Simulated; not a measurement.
Records of electronic-structure calculations.

Lattice dynamics of (GaAs)3(MgS)1 [001] superlattice, started as zinc blende. It takes space group Pmm2 (No. 25, orthorhombic). Conventional cell: a = 3.957 Å, b = 3.996 Å, c = 11.252 Å, α = 90.00°, β = 90.00°, γ = 90.00°. Nearest to As lie 4 Ga at 2.40 to 2.45 Å. Nearest to As lie 4 Ga at 2.41 to 2.46 Å. Nearest to As lie 2 Ga at 2.39 Å and 2 Mg at 2.49 Å. Nearest to Ga lie 2 S at 2.39 Å and 2 As at 2.40 Å. Nearest to Ga lie 4 As at 2.41 to 2.45 Å. Ga has 4 As at 2.39 to 2.46 Å nearest. Farther neighbours and most contacts between anions are not listed. The calculation used DFT LDA, scalar-relativistic, plane waves, PAW, with cutoff 420 eV, 12×12×4 k-mesh, Methfessel-Paxton occupations, smearing width 0.2 eV in one of its runs. The space group after relaxation (within 0.01 Å) is Pmm2, the volume per atom is 22.2 Å³ and the electronic character is no gap on this mesh. The highest optical mode at the zone centre (no LO-TO term) is 333 cm⁻¹. The lowest optical zone-centre mode is 56.5 cm⁻¹ and the imaginary modes at Γ (the only wavevector solved) are none. It took 4 runs, 24 min in all on 4 threads of Arm Neoverse V2, shared host (the runs of this entry). The structure is stable against zone-centre distortions, since no mode there is imaginary; other wavevectors were not solved, so zone-boundary instabilities are untested. The optical modes at Γ span 56 to 333 cm⁻¹. The structure was built from a prototype and need not be the compound's stable phase. With no gap, or one that is small against the smearing, the frequencies hang on the k mesh and the smearing, most of all near Kohn anomalies. A semilocal functional can close a gap that the real compound would have, so the metallic treatment may be an artefact of the level. The starting cell was built on a prototype and not taken from a measurement, so the phase need not exist. These are harmonic frequencies at zero temperature: anharmonic shifts, linewidths and thermal expansion are left out.

```xyz
8
Lattice="2.7981 2.7981 0.0000 -2.8259 2.8259 0.0000 0.0000 0.0000 11.2517" Properties=species:S:1:pos:R:3 pbc="T T T"
As    1.3990    1.3990    1.3834
As    1.3851    4.2110    4.1744
As    1.3990    1.3990    6.9545
Ga    0.0000    0.0000    0.0323
Ga   -0.0139    2.8120    2.8056
Ga    0.0000    0.0000    5.6077
Mg   -0.0139    2.8120    8.4481
S     1.3851    4.2110    9.9750
```

[Logs are printed without paths, hosts, clocks, repeated set-up lines and the standing remarks that a program may print on its own settings, such as how far it seeks lower states.]

[Hosts, paths, dates, database ids (printed as entryN), source tags and the programs' standing remarks are cut or masked in the printed files.]
